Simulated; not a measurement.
# Calculated records

```
! title: 1T-HfS2 bilayer (AB) in a perpendicular field
! method: plane-wave DFT, PBE-D3(BJ), built-in PAW (and 1 further level or step)
! program: unnamed code
! settings of one run: cutoff 420 eV, 18×18×1 k-mesh, smearing width 0.02585 eV, 2 layers, stack 1T-HfS2 bilayer (AB), PAW set soft 2
! cost: 12 runs, 11 min in all on 4 threads of Arm Neoverse N1, shared host (the runs of this entry)
! notes: The program’s warnings: xc potential rough in thin density. Semilocal functionals give gaps that are too small, and excitons are not included. Spin-orbit coupling is left out, which matters for the bands of elements this heavy.
! gap without field: 1.04 eV
! ionisation energy, upper face: 6.31 eV
! electron affinity, upper face: 5.27 eV
! equivalent conductor thickness, atoms held: 9.48 Å
CELL_PARAMETERS angstrom
3.61404 0.00000 0.00000
-1.80702 3.12985 0.00000
0.00000 0.00000 26.84641
ATOMIC_POSITIONS crystal
S 0.66667 0.33333 0.33524
Hf 0.00000 0.00000 0.38950
S 0.33333 0.66667 0.44363
S 0.00000 0.00000 0.55637
Hf 0.33333 0.66667 0.61050
S 0.66667 0.33333 0.66476
```

```
! title: 4-layer blue phosphorene (AA') in a perpendicular field
! method: plane-wave DFT, PBE-D3(BJ), built-in PAW (and 1 further level or step)
! program: unnamed code
! settings of one run: cutoff 420 eV, 18×18×1 k-mesh, smearing width 0.02585 eV, 4 layers, stack 4-layer blue phosphorene (AA'), PAW set soft 2
! cost: 6 runs, 10 min in all on 2 threads of Arm Neoverse N1, shared host (the runs of this entry)
! notes: The program’s warnings: xc potential rough in thin density. Semilocal functionals give gaps that are too small, and excitons are not included.
! gap without field: 1.15 eV
! ionisation energy, upper face: 5.63 eV
! electron affinity, upper face: 4.48 eV
! equivalent conductor thickness, atoms held: 15.2 Å
CELL_PARAMETERS angstrom
3.24829 0.00000 0.00000
-1.62415 2.81310 0.00000
0.00000 0.00000 34.71263
ATOMIC_POSITIONS crystal
P 0.66667 0.33333 0.25927
P 0.33333 0.66667 0.29519
P 0.33333 0.66667 0.40786
P 0.66667 0.33333 0.44377
P 0.66667 0.33333 0.55623
P 0.33333 0.66667 0.59214
P 0.33333 0.66667 0.70481
P 0.66667 0.33333 0.74073
```

[Logs are printed without paths, hosts, clocks, repeated set-up lines and the standing remarks that a program may print on its own settings, such as how far it seeks lower states.]

[Hosts, paths, dates, database ids (printed as entryN), source tags and the programs' standing remarks are cut or masked in the printed files.]

[Maps of the electrostatic potential energy from the program leave out the sawtooth potential of an applied field or a dipole correction, so their vacuum need not be flat; planar profiles and work functions include it.]
